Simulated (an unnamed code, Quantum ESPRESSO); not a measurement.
# RbSrCl3 (Pm-3m): zone-centre phonons, part 2 of 4

Which modes does RbSrCl3 (Pm-3m) have at the zone centre?

Quantum ESPRESSO 7.5; DFT PBEsol, scalar-relativistic, plane waves, PseudoDojo norm-conserving pseudopotentials.

So far. Step 2 (A first look): A gap of 4.5 eV opens on this mesh, so the crystal is taken as an insulator; the start stands at -1.2 GPa. Step 4 (Ground state): The cell stands at -0.045 GPa, close enough for phonons. The relaxed cell has a = 5.588 Å (conventional setting).

## (5) Linear response at Γ

At q = 0 one unit cell holds all displacements; symmetry groups them into irreducible representations that are solved one by one. The response to a field gives ε∞ and the Born charges, which polar modes need.

Input file ph.in:

```
phonons
&INPUTPH
  prefix = 'x'
  outdir = './tmp'
  fildyn = 'g.dyn'
  tr2_ph = 1.0d-18
  epsil  = .true.
/
0.000000000 0.000000000 0.000000000
```

Launch:

```sh
> OMP_NUM_THREADS=1 mpirun -n 4 ph.x -nk 4 -in ph.in > ph.out
```

What it wrote:

```text
[banners, grids, parts of the stress and lines that vanish by symmetry left out]
[banner, memory and clock lines left out]
Program PHONON v.7.5

     ./tmp/x.save/

     IMPORTANT: XC functional enforced from input :
     Exchange-correlation= PBESOL
                           (   1   4  10   8   0   0   0)
     Any further DFT definition will be discarded
     Please, verify this is what you really want

     G-vector sticks info

     Reading collected, re-writing distributed wavefunctions in ./tmp/

     Number and degeneracy of irreps per q-point
       N         xq(1)         xq(2)         xq(3)   N irreps
       1   0.000000000   0.000000000   0.000000000       5
        3   3   3   3   3

     Calculation of q =    0.0000000   0.0000000   0.0000000

     phonons

     bravais-lattice index     =            0
     lattice parameter (alat)  =      10.5593  a.u.
     unit-cell volume          =    1177.3615 (a.u.)^3
     number of atoms/cell      =            5
     number of atomic types    =            3
     kinetic-energy cut-off    =      56.0000  Ry
     charge density cut-off    =     224.0000  Ry
     convergence threshold     =      1.0E-18
     beta                      =       0.7000
     number of iterations used =            4
     Exchange-correlation= PBESOL
                           (   1   4  10   8   0   0   0)

     celldm(1)=   10.55934  celldm(2)=    0.00000  celldm(3)=    0.00000
     celldm(4)=    0.00000  celldm(5)=    0.00000  celldm(6)=    0.00000

     crystal axes: (cart. coord. in units of alat)
               a(1) = (  1.0000  0.0000  0.0000 )
               a(2) = (  0.0000  1.0000  0.0000 )
               a(3) = (  0.0000  0.0000  1.0000 )

     reciprocal axes: (cart. coord. in units 2 pi/alat)
               b(1) = (  1.0000  0.0000  0.0000 )
               b(2) = (  0.0000  1.0000  0.0000 )
               b(3) = (  0.0000  0.0000  1.0000 )

     Atoms inside the unit cell:

     Cartesian axes

     site n.  atom      mass           positions (alat units)
        1  Rb     85.4678   tau(    1) = (    0.50000    0.50000    0.50000  )
        2  Sr     87.6200   tau(    2) = (    0.00000    0.00000    0.00000  )
        3  Cl     35.4500   tau(    3) = (    0.50000    0.00000    0.00000  )
        4  Cl     35.4500   tau(    4) = (    0.00000    0.50000    0.00000  )
        5  Cl     35.4500   tau(    5) = (    0.00000    0.00000    0.50000  )

     Computing dynamical matrix for
                    q = (   0.0000000   0.0000000   0.0000000 )

     49 Sym.Ops. (with q -> -q+G )

     G cutoff =  632.6471  (  66635 G-vectors)     FFT grid: ( 54, 54, 54)
     number of k points=    10
                       cart. coord. in units 2pi/alat
        k(    1) = (   0.0000000   0.0000000   0.0000000), wk =   0.0312500
        k(    2) = (   0.0000000   0.0000000   0.2500000), wk =   0.1875000
        k(    3) = (   0.0000000   0.0000000  -0.5000000), wk =   0.0937500
        [... further k-points left out ...]

     PseudoPot. # 1 for Rb read from file:
     ./pseudo/Rb.upf
     Pseudo is Norm-conserving + core correction, Zval =  9.0
     Using radial grid of 2280 points,  6 beta functions with:
                l(1) =   0
                l(2) =   0
                l(3) =   1
                l(4) =   1
                l(5) =   2
                l(6) =   2

     PseudoPot. # 2 for Sr read from file:
     ./pseudo/Sr.upf
     Pseudo is Norm-conserving + core correction, Zval = 10.0
     Using radial grid of 1834 points,  6 beta functions with:
                l(1) =   0
                l(2) =   0
                l(3) =   1
                l(4) =   1
                l(5) =   2
                l(6) =   2

     PseudoPot. # 3 for Cl read from file:
     ./pseudo/Cl.upf
     Pseudo is Norm-conserving + core correction, Zval =  7.0
     Using radial grid of 1028 points,  6 beta functions with:
                l(1) =   0
                l(2) =   0
                l(3) =   1
                l(4) =   1
                l(5) =   2
                l(6) =   2

     Mode symmetry, O_h (m-3m)  point group:

     Electric field:
     Dielectric constant
     Born effective charges as d Force / d E

     Atomic displacements:
     There are    5 irreducible representations

     Representation     1      3 modes -  To be done

     Representation     2      3 modes -  To be done

     Representation     3      3 modes -  To be done

     Representation     4      3 modes -  To be done

     Representation     5      3 modes -  To be done

     Alpha used in Ewald sum =   2.1000

     Electric Fields Calculation

      thresh= 1.000E-02 alpha_mix =  0.700 |ddv_scf|^2 =  8.043E-08

      thresh= 2.836E-05 alpha_mix =  0.700 |ddv_scf|^2 =  1.767E-08

      thresh= 1.329E-05 alpha_mix =  0.700 |ddv_scf|^2 =  1.420E-09

      thresh= 3.768E-06 alpha_mix =  0.700 |ddv_scf|^2 =  2.888E-10

      thresh= 1.699E-06 alpha_mix =  0.700 |ddv_scf|^2 =  4.331E-12

      thresh= 2.081E-07 alpha_mix =  0.700 |ddv_scf|^2 =  2.548E-13

      thresh= 5.048E-08 alpha_mix =  0.700 |ddv_scf|^2 =  1.403E-14

      thresh= 1.184E-08 alpha_mix =  0.700 |ddv_scf|^2 =  3.870E-16

      thresh= 1.967E-09 alpha_mix =  0.700 |ddv_scf|^2 =  1.577E-17

      thresh= 3.971E-10 alpha_mix =  0.700 |ddv_scf|^2 =  4.817E-19

     End of electric fields calculation

          Dielectric constant in cartesian axis

          (       2.525328850       0.000000000       0.000000000 )
          (       0.000000000       2.525328850       0.000000000 )
          (       0.000000000       0.000000000       2.525328850 )

          Effective charges (d Force / dE) in cartesian axis without acoustic sum rule applied (asr)

           atom    1  Rb    Mean Z*:        1.28329
      Ex  (        1.28329        0.00000        0.00000 )
      Ey  (        0.00000        1.28329        0.00000 )
      Ez  (        0.00000        0.00000        1.28329 )
           atom    2  Sr    Mean Z*:        2.39050
      Ex  (        2.39050        0.00000        0.00000 )
      Ey  (        0.00000        2.39050        0.00000 )
      Ez  (        0.00000        0.00000        2.39050 )
           atom    3  Cl    Mean Z*:       -1.22982
      Ex  (       -1.92760        0.00000        0.00000 )
      Ey  (        0.00000       -0.88093        0.00000 )
      Ez  (        0.00000        0.00000       -0.88093 )
           atom    4  Cl    Mean Z*:       -1.22982
      Ex  (       -0.88093        0.00000        0.00000 )
      Ey  (        0.00000       -1.92760        0.00000 )
      Ez  (        0.00000        0.00000       -0.88093 )
           atom    5  Cl    Mean Z*:       -1.22982
      Ex  (       -0.88093        0.00000        0.00000 )
      Ey  (        0.00000       -0.88093        0.00000 )
      Ez  (        0.00000        0.00000       -1.92760 )

          Effective charges Sum: Mean:       -0.01567
             -0.01567        0.00000        0.00000
              0.00000       -0.01567        0.00000
              0.00000        0.00000       -0.01567

          Effective charges (d Force / dE) in cartesian axis with asr applied:
           atom    1  Rb    Mean Z*:        1.28643
      E*x (        1.28643        0.00000        0.00000 )
      E*y (        0.00000        1.28643        0.00000 )
      E*z (        0.00000        0.00000        1.28643 )
           atom    2  Sr    Mean Z*:        2.39364
      E*x (        2.39364        0.00000        0.00000 )
      E*y (        0.00000        2.39364        0.00000 )
      E*z (        0.00000        0.00000        2.39364 )
           atom    3  Cl    Mean Z*:       -1.22669
      E*x (       -1.92447        0.00000        0.00000 )
      E*y (        0.00000       -0.87780        0.00000 )
      E*z (        0.00000        0.00000       -0.87780 )
           atom    4  Cl    Mean Z*:       -1.22669
      E*x (       -0.87780        0.00000        0.00000 )
      E*y (        0.00000       -1.92447        0.00000 )
      E*z (        0.00000        0.00000       -0.87780 )
           atom    5  Cl    Mean Z*:       -1.22669
      E*x (       -0.87780        0.00000        0.00000 )
      E*y (        0.00000       -0.87780        0.00000 )
      E*z (        0.00000        0.00000       -1.92447 )

     Representation #   1 modes #   1   2   3

     Self-consistent Calculation

      thresh= 1.000E-02 alpha_mix =  0.700 |ddv_scf|^2 =  1.420E-07

      thresh= 3.769E-05 alpha_mix =  0.700 |ddv_scf|^2 =  7.135E-08

      thresh= 2.671E-05 alpha_mix =  0.700 |ddv_scf|^2 =  5.450E-10

      thresh= 2.335E-06 alpha_mix =  0.700 |ddv_scf|^2 =  1.783E-11

[...]
End of self-consistent calculation

     Convergence has been achieved

     Representation #   2 modes #   4   5   6

     Self-consistent Calculation

[...]
End of self-consistent calculation

     Convergence has been achieved

     Representation #   3 modes #   7   8   9

     Self-consistent Calculation

[...]
End of self-consistent calculation

     Convergence has been achieved

     Representation #   4 modes #  10  11  12

     Self-consistent Calculation

[...]
End of self-consistent calculation

     Convergence has been achieved

     Representation #   5 modes #  13  14  15

     Self-consistent Calculation

      thresh= 1.000E-02 alpha_mix =  0.700 |ddv_scf|^2 =  5.604E-08

      thresh= 2.367E-05 alpha_mix =  0.700 |ddv_scf|^2 =  9.062E-09

      thresh= 9.519E-06 alpha_mix =  0.700 |ddv_scf|^2 =  7.301E-11

      thresh= 8.545E-07 alpha_mix =  0.700 |ddv_scf|^2 =  6.135E-13

      thresh= 7.833E-08 alpha_mix =  0.700 |ddv_scf|^2 =  7.723E-16

      thresh= 2.779E-09 alpha_mix =  0.700 |ddv_scf|^2 =  5.459E-17

      thresh= 7.389E-10 alpha_mix =  0.700 |ddv_scf|^2 =  3.918E-19

     End of self-consistent calculation

     Convergence has been achieved

     Number of q in the star =    1
     List of q in the star:
          1   0.000000000   0.000000000   0.000000000

          Dielectric constant in cartesian axis

          (       2.525328850       0.000000000       0.000000000 )
          (       0.000000000       2.525328850       0.000000000 )
          (       0.000000000       0.000000000       2.525328850 )

          Effective charges (d Force / dE) in cartesian axis without acoustic sum rule applied (asr)

           atom    1  Rb    Mean Z*:        1.28329
      Ex  (        1.28329        0.00000        0.00000 )
      Ey  (        0.00000        1.28329        0.00000 )
      Ez  (        0.00000        0.00000        1.28329 )
           atom    2  Sr    Mean Z*:        2.39050
      Ex  (        2.39050        0.00000        0.00000 )
      Ey  (        0.00000        2.39050        0.00000 )
      Ez  (        0.00000        0.00000        2.39050 )
           atom    3  Cl    Mean Z*:       -1.22982
      Ex  (       -1.92760        0.00000        0.00000 )
      Ey  (        0.00000       -0.88093        0.00000 )
      Ez  (        0.00000        0.00000       -0.88093 )
           atom    4  Cl    Mean Z*:       -1.22982
      Ex  (       -0.88093        0.00000        0.00000 )
      Ey  (        0.00000       -1.92760        0.00000 )
      Ez  (        0.00000        0.00000       -0.88093 )
           atom    5  Cl    Mean Z*:       -1.22982
      Ex  (       -0.88093        0.00000        0.00000 )
      Ey  (        0.00000       -0.88093        0.00000 )
      Ez  (        0.00000        0.00000       -1.92760 )

          Effective charges Sum: Mean:       -0.01567
             -0.01567        0.00000        0.00000
              0.00000       -0.01567        0.00000
              0.00000        0.00000       -0.01567

          Effective charges (d Force / dE) in cartesian axis with asr applied:
           atom    1  Rb    Mean Z*:        1.28643
      E*x (        1.28643        0.00000        0.00000 )
      E*y (        0.00000        1.28643        0.00000 )
      E*z (        0.00000        0.00000        1.28643 )
           atom    2  Sr    Mean Z*:        2.39364
      E*x (        2.39364        0.00000        0.00000 )
      E*y (        0.00000        2.39364        0.00000 )
      E*z (        0.00000        0.00000        2.39364 )
           atom    3  Cl    Mean Z*:       -1.22669
      E*x (       -1.92447        0.00000        0.00000 )
      E*y (        0.00000       -0.87780        0.00000 )
      E*z (        0.00000        0.00000       -0.87780 )
           atom    4  Cl    Mean Z*:       -1.22669
      E*x (       -0.87780        0.00000        0.00000 )
      E*y (        0.00000       -1.92447        0.00000 )
      E*z (        0.00000        0.00000       -0.87780 )
           atom    5  Cl    Mean Z*:       -1.22669
      E*x (       -0.87780        0.00000        0.00000 )
      E*y (        0.00000       -0.87780        0.00000 )
      E*z (        0.00000        0.00000       -1.92447 )

     Diagonalizing the dynamical matrix

     q = (    0.000000000   0.000000000   0.000000000 )

 **************************************************************************
     freq (    1) =      -1.355238 [THz] =     -45.205874 [cm-1]
     freq (    2) =      -1.355238 [THz] =     -45.205874 [cm-1]
     freq (    3) =      -1.355238 [THz] =     -45.205874 [cm-1]
     freq (    4) =      -0.893718 [THz] =     -29.811214 [cm-1]
     freq (    5) =      -0.893718 [THz] =     -29.811214 [cm-1]
     freq (    6) =      -0.893718 [THz] =     -29.811214 [cm-1]
     freq (    7) =      -0.387074 [THz] =     -12.911401 [cm-1]
     freq (    8) =      -0.387074 [THz] =     -12.911401 [cm-1]
     freq (    9) =      -0.387074 [THz] =     -12.911401 [cm-1]
     freq (   10) =       2.128433 [THz] =      70.996867 [cm-1]
     freq (   11) =       2.128433 [THz] =      70.996867 [cm-1]
     freq (   12) =       2.128433 [THz] =      70.996867 [cm-1]
     freq (   13) =       7.440900 [THz] =     248.201713 [cm-1]
     freq (   14) =       7.440900 [THz] =     248.201713 [cm-1]
     freq (   15) =       7.440900 [THz] =     248.201713 [cm-1]
 **************************************************************************

     Mode symmetry, O_h (m-3m)  point group:

     freq (   1-   3) =        -45.2  [cm-1]   --> T_1u G_15  G_4- I
     freq (   4-   6) =        -29.8  [cm-1]   --> T_2u G_25  G_5-
     freq (   7-   9) =        -12.9  [cm-1]   --> T_1u G_15  G_4- I
     freq (  10-  12) =         71.0  [cm-1]   --> T_1u G_15  G_4- I
     freq (  13-  15) =        248.2  [cm-1]   --> T_1u G_15  G_4- I
```

Numbers from this step:

```yaml
miss_of_the_charge_sum_rule: 0.01567 e
largest_acoustic_frequency_at_the_zone_centre_before_the_sum_rule: -12.91 cm⁻¹
highest_optical_zone_centre_mode_no_lo_to_term: 248.2 cm⁻¹
lowest_optical_zone_centre_mode: -45.21 cm⁻¹
mean_high_frequency_dielectric_constant: 2.525
largest_born_charge_in_size_third_of_the_trace: 2.390 e
```

Born charge (rows field, columns displacement), before the sum rule (e), principal values of the symmetric part by kind of site:

| atom | atoms with these values | low | middle | high | mean |
| --- | --- | --- | --- | --- | --- |
| Rb1 | 1 | 1.28 | 1.28 | 1.28 | 1.28 |
| Sr2 | 1 | 2.39 | 2.39 | 2.39 | 2.39 |
| Cl3 | 3 | -1.93 | -0.88 | -0.88 | -1.23 |

In full for Cl3:

```
-1.93  0.00  0.00
 0.00 -0.88  0.00
 0.00  0.00 -0.88
```

High-frequency dielectric tensor:

```
2.53 0.00 0.00
0.00 2.53 0.00
0.00 0.00 2.53
```

The acoustic modes at Γ come out as far as 12.9 cm⁻¹ from zero, where they should vanish, a sizeable error of basis and grid or of the response kernel of this functional; the Born charges miss their sum rule by 0.016 e, which is good. The lowest optical mode is imaginary, 45i cm⁻¹, an instability at this level and on this k mesh.

## (6) Zone-centre analysis

A rigid shift of the crystal must cost nothing, but grids and finite bases break this; the acoustic sum rule is imposed before the matrix is diagonalised again. With Born charges the intensities follow; a static dielectric tensor has no meaning with imaginary modes.

Input file dynmat.in:

```
&INPUT
  fildyn = 'g.dyn'
  asr    = 'simple'
  fileig = 'dynmat.eig'
  lperm  = .true.
/
```

Launch:

```sh
> dynmat.x -in dynmat.in > dynmat.out
```

What it wrote:

```text
[banner, memory and clock lines left out]
Program DYNMAT v.7.5

     Reading Dynamical Matrix from file g.dyn
     ...Force constants read
     ...epsilon and Z* read
     A direction for q was not specified:TO-LO splitting will be absent

     Polarizability (A^3 units)
     multiply by 0.662935 for Clausius-Mossotti correction
        21.177117    0.000000    0.000000
         0.000000   21.177117    0.000000
         0.000000    0.000000   21.177117

     IR activities are in (D/A)^2/amu units

# mode   [cm-1]    [THz]      IR
    1    -43.18   -1.2946    1.3452
    2    -43.18   -1.2946    1.3452
    3    -43.18   -1.2946    1.3452
    4    -23.38   -0.7008    0.0000
    5    -23.38   -0.7008    0.0000
    6    -23.38   -0.7008    0.0000
    7      0.00    0.0000    0.0000
    8      0.00    0.0000    0.0000
    9      0.00    0.0000    0.0000
   10     72.33    2.1684    0.5010
   11     72.33    2.1684    0.5010
   12     72.33    2.1684    0.5010
   13    248.79    7.4587    3.5224
   14    248.79    7.4587    3.5224
   15    248.79    7.4587    3.5224

Electronic dielectric permittivity tensor (relative, adimensional)
         2.525329    0.000000    0.000000
         0.000000    2.525329    0.000000
         0.000000    0.000000    2.525329

 ... with zone-center polar mode contributions
         4.391739    0.000000   -0.000000
         0.000000    4.391739   -0.000000
        -0.000000   -0.000000    4.391739

[end of the log left out, with the tail of the file of modes that dynmat.x writes under the same name]
```

This step gave:

```yaml
highest_optical_zone_centre_mode_no_lo_to_term: 248.8 cm⁻¹
lowest_optical_zone_centre_mode: -43.18 cm⁻¹
```

Unit eigenvectors of the mass-weighted matrix after the sum rule; no LO-TO term. Modes at Γ, with each element's share of the kinetic energy (negative means imaginary):

| mode | frequency (cm⁻¹) | Rb % | Sr % | Cl % |
| --- | --- | --- | --- | --- |
| 1 | -43.2 | 58 | 2 | 40 |
| 2 | -43.2 | 58 | 2 | 40 |
| 3 | -43.2 | 58 | 2 | 40 |
| 4 | -23.4 | 0 | 0 | 100 |
| 5 | -23.4 | 0 | 0 | 100 |
| 6 | -23.4 | 0 | 0 | 100 |
| 7 | 0.0 | 31 | 31 | 38 |
| 8 | 0.0 | 31 | 31 | 38 |
| 9 | 0.0 | 31 | 31 | 38 |
| 10 | 72.3 | 11 | 44 | 45 |
| 11 | 72.3 | 11 | 44 | 45 |
| 12 | 72.3 | 11 | 44 | 45 |
| 13 | 248.8 | 0 | 23 | 77 |
| 14 | 248.8 | 0 | 23 | 77 |
| 15 | 248.8 | 0 | 23 | 77 |

Displacements in mode 1 (-43.2 cm⁻¹), the largest set to 1:
```
Rb1  0.03 -0.07  1.00
Sr2  0.00  0.01 -0.16
Cl3 -0.01  0.06 -0.89
Cl4 -0.03  0.02 -0.89
Cl5 -0.03  0.06 -0.23
```

Displacements in mode 12 (72.3 cm⁻¹), the largest set to 1:
```
Rb1 -0.01 -0.08 -0.50
Sr2  0.02  0.16  1.00
Cl3  0.02 -0.16 -1.00
Cl4 -0.02  0.12 -1.00
Cl5 -0.02 -0.16  0.74
```

Degenerate modes summed, no LO-TO term; imaginary modes left out. Lines of the infrared spectrum (strongest = 100):

| position (cm⁻¹) | lines merged | label | IR intensity, relative |
| --- | --- | --- | --- |
| 72 | 3 | T1u | 14 |
| 249 | 3 | T1u | 100 |

The rule also moves an optical mode by 6.4 cm⁻¹.

[end of part 2 of 4]

[Host names and launcher messages were left out of these logs when they were recorded.]

[Logs are printed without paths, hosts, clocks, repeated set-up lines and the standing remarks that a program may print on its own settings, such as how far it seeks lower states.]

[Hosts, paths, dates, database ids (printed as entryN), source tags and the programs' standing remarks are cut or masked in the printed files.]
